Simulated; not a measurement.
# 1 ML V on Pt(111), fcc site, 4 substrate layers: which magnetic order is lowest, part 2 of 2

Wanted: the moments of 1 ML V on Pt(111), fcc site, 4 substrate layers and the energy of each order that was tried.

Plane-wave spin-polarised DFT; first run at PBE; each input names its own settings.

So far, largest site moment (μB): step 4 (order 1, typed as ferro +++++) 0.293.

### 5. Order 2, typed as antiferro q=(1/2,0,0) +−+−−+−++−

Level of this step: PBE; plane-wave spin-polarised DFT, collinear, default PAW files, self-consistent single point.

Wavevectors q are in fractions of the reciprocal vectors of the first cell as typed.

Now an order with opposed moments, at the same cutoff and smearing.

The cell is doubled to 10 atoms to hold this order.

The input, input.yaml:

```yaml
crystal:
  lattice:
    - [5.54626212, 5.8e-07, 0.0]
    - [-1.38656578, 2.4016018, 0.0]
    - [0.0, 0.0, 22.999732]
  atoms:
    - { symbol: Pt, position: [0.0, 0.0, 0.29767006], spin: 0.6 }
    - { symbol: Pt, position: [0.5, 0.0, 0.29767006], spin: -0.6 }
    - { symbol: Pt, position: [0.333333335, 0.33333333, 0.39980108], spin: 0.6 }
    - { symbol: Pt, position: [0.833333335, 0.33333333, 0.39980108], spin: -0.6 }
    - { symbol: Pt, position: [0.166666665, 0.66666667, 0.50184844], spin: -0.6 }
    - { symbol: Pt, position: [0.666666665, 0.66666667, 0.50184844], spin: 0.6 }
    - { symbol: Pt, position: [0.0, 0.0, 0.60749346], spin: -0.6 }
    - { symbol: Pt, position: [0.5, 0.0, 0.60749346], spin: 0.6 }
    - { symbol: V, position: [0.333333335, 0.33333333, 0.69692197], spin: 1.5 }
    - { symbol: V, position: [0.833333335, 0.33333333, 0.69692197], spin: -1.5 }
magnetization:
  spin_polarized: true
kpoints:
  mp_grid: { grid: [8, 16, 1] }
hamiltonian:
  xc: pbe
scf:
  occupations: { method: fermi_dirac, width: 0.1 }
checkpoint:
  write: ground.run
  compress: false
  write_wavefunctions: false
  write_every: 100000
```

The run is started by

```sh
dft run input.yaml --threads 4 --pin off --max-ram 8192MiB --backend cpu --events-out ev --progress --plain --runs-dir out
```

Numbers of over 12 decimals in the logs are rounded to 6 here.

Log:

```text
[...]
Crystal: 10 atoms, lattice volume = 306.354 Å³
Basis set: ecut = 420 eV, 6013 PW (Γ)
Bands: 107, of which v1, the nominal top of the filled ones, is band 85 counted from 1 (84 counted from 0)
Symmetry: 2 space group operations
[...]
k-points: 41 of 128 (time reversal used)
[...]
Starting moments: Σ|m| = 7.8 μB on 10 of 10 sites
Starting magnetic order: antiferromagnet; a translation exchanges its spin sublattices: spin-degenerate at every k-point
[...]
SCF iter   1: F=—  HF=-106008.726523 eV  |F-HF|=—  |Δ(HF+E_count)|=         —  Δρ=4.33e-2 (↑4.33e-2 ↓4.33e-2)  dr2=6.38e1  dr2_m=2.33e0  M=0.000 μB ∫|m|=1.393 μB  β_m=0.30  ethr=3.10e-3  ⟨swp⟩=7.2  Hψ=17797  notcnv=0  defer=92
[...]
SCF iter  19: F=-106006.724680 eV  HF=-106006.724680 eV  |F-HF|=1.38e-9  |Δ(HF+E_count)|=   2.02e-8  Δρ=5.53e-7 (↑5.53e-7 ↓5.53e-7)  dr2=1.97e-9  dr2_m=7.17e-10  M=0.000 μB ∫|m|=1.344 μB  ethr=1.96e-11  ⟨swp⟩=2.7  Hψ=7845  notcnv=0
SCF 1 converged in 19 iterations: F = -106006.724680 eV  dr2 = 1.97e-9
[...]
SCF converged after 19 iterations
Magnetization: 0.0000 μB (85.0000 up, 85.0000 down)
Absolute magnetization: 1.3458 μB (∫|ρ↑−ρ↓|, with the PAW one-centre terms)
[...]
Per-site moments (μB) at R_I (Å): [(0.0030838, 1.143917), (-0.0030838, 1.143917), (0.00229775, 1.143917), (-0.00229775, 1.143917), (0.00989402, 1.143917), (-0.00989402, 1.143917), (-0.00597699, 1.075192), (0.00597699, 1.075192), (0.529013, 1.075192), (-0.529013, 1.075192)]
Free energy (F): -106006.724680 eV
[...]
Internal energy: -106006.186787 eV  (E = F + TS)
E sigma→0 (E₀):  -106006.455734 eV
Entropy (-TS):   -0.537893 eV (-53.789 meV/atom)
Fermi energy:    8.042024 eV
[...]
```

It took 84 s on 4 threads of Arm Neoverse V1, shared host; peak memory 1.9 GiB; 5.5 min of CPU time.

Site moment by atom:

```tsv
atom	site moment (μB)
Pt1	0.003
Pt2	-0.003
Pt3	0.002
Pt4	-0.002
Pt5	0.010
Pt6	-0.010
Pt7	-0.006
Pt8	0.006
V9	0.529
V10	-0.529
```

The run ends antiferromagnetic, with moments up to 0.529 μB; some typed moments fell under 0.15 μB, 0.215 meV an atom above the first run in free energy.

### 6. Start 3: antiferro q=(1/2,0,0) +−+−−++−−+

The density is converged from the given moments; the state reached depends on that start.

The cell is doubled to 10 atoms to hold this order.

input.yaml, the sections that differ from step 5:

```yaml
crystal:
  lattice:
    - [5.54626212, 5.8e-07, 0.0]
    - [-1.38656578, 2.4016018, 0.0]
    - [0.0, 0.0, 22.999732]
  atoms:
    - { symbol: Pt, position: [0.0, 0.0, 0.29767006], spin: 0.6 }
    - { symbol: Pt, position: [0.5, 0.0, 0.29767006], spin: -0.6 }
    - { symbol: Pt, position: [0.333333335, 0.33333333, 0.39980108], spin: 0.6 }
    - { symbol: Pt, position: [0.833333335, 0.33333333, 0.39980108], spin: -0.6 }
    - { symbol: Pt, position: [0.166666665, 0.66666667, 0.50184844], spin: -0.6 }
    - { symbol: Pt, position: [0.666666665, 0.66666667, 0.50184844], spin: 0.6 }
    - { symbol: Pt, position: [0.0, 0.0, 0.60749346], spin: 0.6 }
    - { symbol: Pt, position: [0.5, 0.0, 0.60749346], spin: -0.6 }
    - { symbol: V, position: [0.333333335, 0.33333333, 0.69692197], spin: -1.5 }
    - { symbol: V, position: [0.833333335, 0.33333333, 0.69692197], spin: 1.5 }
# magnetization, kpoints, hamiltonian, scf, checkpoint: as in step 5
```

Log:

```text
[...]
Crystal: 10 atoms, lattice volume = 306.354 Å³
Basis set: ecut = 420 eV, 6013 PW (Γ)
Bands: 107, of which v1, the nominal top of the filled ones, is band 85 counted from 1 (84 counted from 0)
Symmetry: 2 space group operations
[...]
k-points: 41 of 128 (time reversal used)
[...]
Starting moments: Σ|m| = 7.8 μB on 10 of 10 sites
[...]
Free energy (F): -106006.724680 eV
[...]
Internal energy: -106006.186788 eV  (E = F + TS)
E sigma→0 (E₀):  -106006.455734 eV
Entropy (-TS):   -0.537892 eV (-53.789 meV/atom)
Fermi energy:    8.042022 eV
[...]
[key lines of the parts left out:]
SCF converged after 19 iterations
Magnetization: 0.0000 μB (85.0000 up, 85.0000 down)
```

Elapsed: 84 s, on 4 threads; peak memory 1.8 GiB; 5.5 min of CPU time.

Site moment by atom:

```tsv
atom	site moment (μB)
Pt1	-0.003
Pt2	0.003
Pt3	-0.002
Pt4	0.002
Pt5	-0.010
Pt6	0.010
Pt7	0.006
Pt8	-0.006
V9	-0.529
V10	0.529
```

The run ends antiferromagnetic, with moments up to 0.529 μB; some typed moments fell under 0.15 μB, 0.215 meV an atom above the first run in free energy.

### 7. Order 4, typed as antiferro q=(0,1/2,0) +−+−−++−+−

The cell is doubled to 10 atoms to hold this order.

This run holds the same structure in another cell (a 5.546 → 2.773 Å, b 2.773 → 5.546 Å).

The input, input.yaml:

```yaml
crystal:
  lattice:
    - [2.77313106, 2.9e-07, 0.0]
    - [-2.77313156, 4.8032036, 0.0]
    - [0.0, 0.0, 22.999732]
  atoms:
    - { symbol: Pt, position: [0.0, 0.0, 0.29767006], spin: 0.6 }
    - { symbol: Pt, position: [0.0, 0.5, 0.29767006], spin: -0.6 }
    - { symbol: Pt, position: [0.66666667, 0.166666665, 0.39980108], spin: 0.6 }
    - { symbol: Pt, position: [0.66666667, 0.666666665, 0.39980108], spin: -0.6 }
    - { symbol: Pt, position: [0.33333333, 0.333333335, 0.50184844], spin: -0.6 }
    - { symbol: Pt, position: [0.33333333, 0.833333335, 0.50184844], spin: 0.6 }
    - { symbol: Pt, position: [0.0, 0.0, 0.60749346], spin: 0.6 }
    - { symbol: Pt, position: [0.0, 0.5, 0.60749346], spin: -0.6 }
    - { symbol: V, position: [0.66666667, 0.166666665, 0.69692197], spin: 1.5 }
    - { symbol: V, position: [0.66666667, 0.666666665, 0.69692197], spin: -1.5 }
magnetization:
  spin_polarized: true
kpoints:
  mp_grid: { grid: [16, 8, 1] }
hamiltonian:
  xc: pbe
scf:
  occupations: { method: fermi_dirac, width: 0.1 }
checkpoint:
  write: ground.run
  compress: false
  write_wavefunctions: false
  write_every: 100000
```

Log:

```text
[...]
Crystal: 10 atoms, lattice volume = 306.354 Å³
Basis set: ecut = 420 eV, 6013 PW (Γ)
Bands: 107, of which v1, the nominal top of the filled ones, is band 85 counted from 1 (84 counted from 0)
Symmetry: 2 space group operations
[...]
k-points: 41 of 128 (time reversal used)
[...]
Starting moments: Σ|m| = 7.8 μB on 10 of 10 sites
[...]
Free energy (F): -106006.724680 eV
[...]
Internal energy: -106006.186790 eV  (E = F + TS)
E sigma→0 (E₀):  -106006.455735 eV
Entropy (-TS):   -0.537891 eV (-53.789 meV/atom)
Fermi energy:    8.042015 eV
[...]
[key lines of the parts left out:]
SCF converged after 18 iterations
Magnetization: 0.0000 μB (85.0000 up, 85.0000 down)
```

Elapsed: 77 s, on 4 threads; peak memory 1.9 GiB.

The run ends antiferromagnetic, with moments up to 0.529 μB; some typed moments fell under 0.15 μB, 0.215 meV an atom above the first run in free energy.

### 8. Start 5: antiferro q=(1/2,0,0) +−+−+−+−−+

The cell is doubled to 10 atoms to hold this order.

The input, input.yaml:

```yaml
crystal:
  lattice:
    - [5.54626212, 5.8e-07, 0.0]
    - [-1.38656578, 2.4016018, 0.0]
    - [0.0, 0.0, 22.999732]
  atoms:
    - { symbol: Pt, position: [0.0, 0.0, 0.29767006], spin: 0.6 }
    - { symbol: Pt, position: [0.5, 0.0, 0.29767006], spin: -0.6 }
    - { symbol: Pt, position: [0.333333335, 0.33333333, 0.39980108], spin: 0.6 }
    - { symbol: Pt, position: [0.833333335, 0.33333333, 0.39980108], spin: -0.6 }
    - { symbol: Pt, position: [0.166666665, 0.66666667, 0.50184844], spin: 0.6 }
    - { symbol: Pt, position: [0.666666665, 0.66666667, 0.50184844], spin: -0.6 }
    - { symbol: Pt, position: [0.0, 0.0, 0.60749346], spin: 0.6 }
    - { symbol: Pt, position: [0.5, 0.0, 0.60749346], spin: -0.6 }
    - { symbol: V, position: [0.333333335, 0.33333333, 0.69692197], spin: -1.5 }
    - { symbol: V, position: [0.833333335, 0.33333333, 0.69692197], spin: 1.5 }
magnetization:
  spin_polarized: true
kpoints:
  mp_grid: { grid: [8, 16, 1] }
hamiltonian:
  xc: pbe
scf:
  occupations: { method: fermi_dirac, width: 0.1 }
checkpoint:
  write: ground.run
  compress: false
  write_wavefunctions: false
  write_every: 100000
```

Log:

```text
[...]
Crystal: 10 atoms, lattice volume = 306.354 Å³
Basis set: ecut = 420 eV, 6013 PW (Γ)
Bands: 107, of which v1, the nominal top of the filled ones, is band 85 counted from 1 (84 counted from 0)
Symmetry: 2 space group operations
[...]
k-points: 41 of 128 (time reversal used)
[...]
Starting moments: Σ|m| = 7.8 μB on 10 of 10 sites
[...]
Free energy (F): -106006.724680 eV
[...]
Internal energy: -106006.186788 eV  (E = F + TS)
E sigma→0 (E₀):  -106006.455734 eV
Entropy (-TS):   -0.537892 eV (-53.789 meV/atom)
Fermi energy:    8.042020 eV
[...]
[key lines of the parts left out:]
SCF converged after 19 iterations
Magnetization: 0.0000 μB (85.0000 up, 85.0000 down)
```

Elapsed: 84 s, on 4 threads; peak memory 1.9 GiB.

The run ends antiferromagnetic, with moments up to 0.529 μB; some typed moments fell under 0.15 μB, 0.215 meV an atom above the first run in free energy.

### 9. Order 6, typed as antiferro q=(0,1/2,0) +−+−−+−++−

This order needs a doubled cell of 10 atoms.

The input, input.yaml:

```yaml
crystal:
  lattice:
    - [2.77313106, 2.9e-07, 0.0]
    - [-2.77313156, 4.8032036, 0.0]
    - [0.0, 0.0, 22.999732]
  atoms:
    - { symbol: Pt, position: [0.0, 0.0, 0.29767006], spin: 0.6 }
    - { symbol: Pt, position: [0.0, 0.5, 0.29767006], spin: -0.6 }
    - { symbol: Pt, position: [0.66666667, 0.166666665, 0.39980108], spin: 0.6 }
    - { symbol: Pt, position: [0.66666667, 0.666666665, 0.39980108], spin: -0.6 }
    - { symbol: Pt, position: [0.33333333, 0.333333335, 0.50184844], spin: -0.6 }
    - { symbol: Pt, position: [0.33333333, 0.833333335, 0.50184844], spin: 0.6 }
    - { symbol: Pt, position: [0.0, 0.0, 0.60749346], spin: -0.6 }
    - { symbol: Pt, position: [0.0, 0.5, 0.60749346], spin: 0.6 }
    - { symbol: V, position: [0.66666667, 0.166666665, 0.69692197], spin: 1.5 }
    - { symbol: V, position: [0.66666667, 0.666666665, 0.69692197], spin: -1.5 }
magnetization:
  spin_polarized: true
kpoints:
  mp_grid: { grid: [16, 8, 1] }
hamiltonian:
  xc: pbe
scf:
  occupations: { method: fermi_dirac, width: 0.1 }
checkpoint:
  write: ground.run
  compress: false
  write_wavefunctions: false
  write_every: 100000
```

Log:

```text
[...]
Crystal: 10 atoms, lattice volume = 306.354 Å³
Basis set: ecut = 420 eV, 6013 PW (Γ)
Bands: 107, of which v1, the nominal top of the filled ones, is band 85 counted from 1 (84 counted from 0)
Symmetry: 2 space group operations
[...]
k-points: 41 of 128 (time reversal used)
[...]
Starting moments: Σ|m| = 7.8 μB on 10 of 10 sites
[...]
Free energy (F): -106006.724680 eV
[...]
Internal energy: -106006.186786 eV  (E = F + TS)
E sigma→0 (E₀):  -106006.455733 eV
Entropy (-TS):   -0.537895 eV (-53.789 meV/atom)
Fermi energy:    8.042013 eV
[...]
[key lines of the parts left out:]
SCF converged after 18 iterations
Magnetization: 0.0000 μB (85.0000 up, 85.0000 down)
```

Wall time 77 s (4 threads); peak memory 1.8 GiB; 5 min of CPU time.

The run ends antiferromagnetic, with moments up to 0.529 μB; some typed moments fell under 0.15 μB, 0.215 meV an atom above the first run in free energy.

### 10. Ranking

Lowest of the starts tried; no proof of the ground state; magnetic atoms are those with over 0.1 μB in the lowest state with moments; «order kept» is no where a typed moment turned over or fell under 0.15 μB. Ranking, by row:

```tsv
typed order	final state	order kept	energy over the lowest (meV an atom)	energy (meV a magnetic atom)	largest moment (μB)	net moment (μB a cell)	atoms
ferro +++++	ferromagnetic	no	0	0	0.293	0.429	5
antiferro q=(0,1/2,0) +-+--+-++-	antiferromagnetic	no	0.215	1.077	0.529	0	10
antiferro q=(1/2,0,0) +-+--++--+	antiferromagnetic	no	0.215	1.077	0.529	0	10
antiferro q=(1/2,0,0) +-+--+-++-	antiferromagnetic	no	0.215	1.077	0.529	0	10
antiferro q=(1/2,0,0) +-+-+-+--+	antiferromagnetic	no	0.215	1.077	0.529	0	10
antiferro q=(0,1/2,0) +-+--++-+-	antiferromagnetic	no	0.215	1.077	0.529	0	10
```

### 11. Results

```json
{
 "lowest state found": "ferromagnetic (typed ferro +++++)",
 "largest site moment in that state": "0.293 μB",
 "net moment a cell in that state": "0.43 μB",
 "next state": "antiferromagnetic, 1.08 meV a magnetic atom higher"
}
```

In words: Of the runs that finished, the ferromagnetic state from the start «ferro +++++» lies lowest, with moments up to 0.293 μB, 1.1 meV a magnetic atom below the next, an antiferromagnetic state. The two lowest states lie so close that the mesh, the functional or spin–orbit coupling could swap them. A coupling run on the lowest state with moments reads a negative rotation (-2.2 meV a cell at q = (0.31, 0.35, 0.00) of its cell, a point of a coarse mesh), so another order, collinear or not, may lie lower; for orders in the ranking the self-consistent energies outweigh this reading. These are free energies at a smearing of 0.1 eV; extrapolated to zero width the step to the next state is 5.10 meV a magnetic atom.

Caveats: Only free energies at a smearing of 0.1 eV are compared; with states at the Fermi level the differences shift at zero width. Only 2 distinct end states were reached, which is no proof of the ground state: further patterns and wavevectors are not in the ranking.

[Logs and program files are shortened in this print: banners, set-up blocks, solver, clock and traceback lines can be left out without a mark of their own.]

[Logs are printed without paths, hosts, clocks, repeated set-up lines and the standing remarks that a program may print on its own settings, such as how far it seeks lower states.]

[Hosts, paths, dates, database ids (printed as entryN), source tags and the programs' standing remarks are cut or masked in the printed files.]

[Where a cell is said to come from a database of computed structures, the database is the Materials Project.]
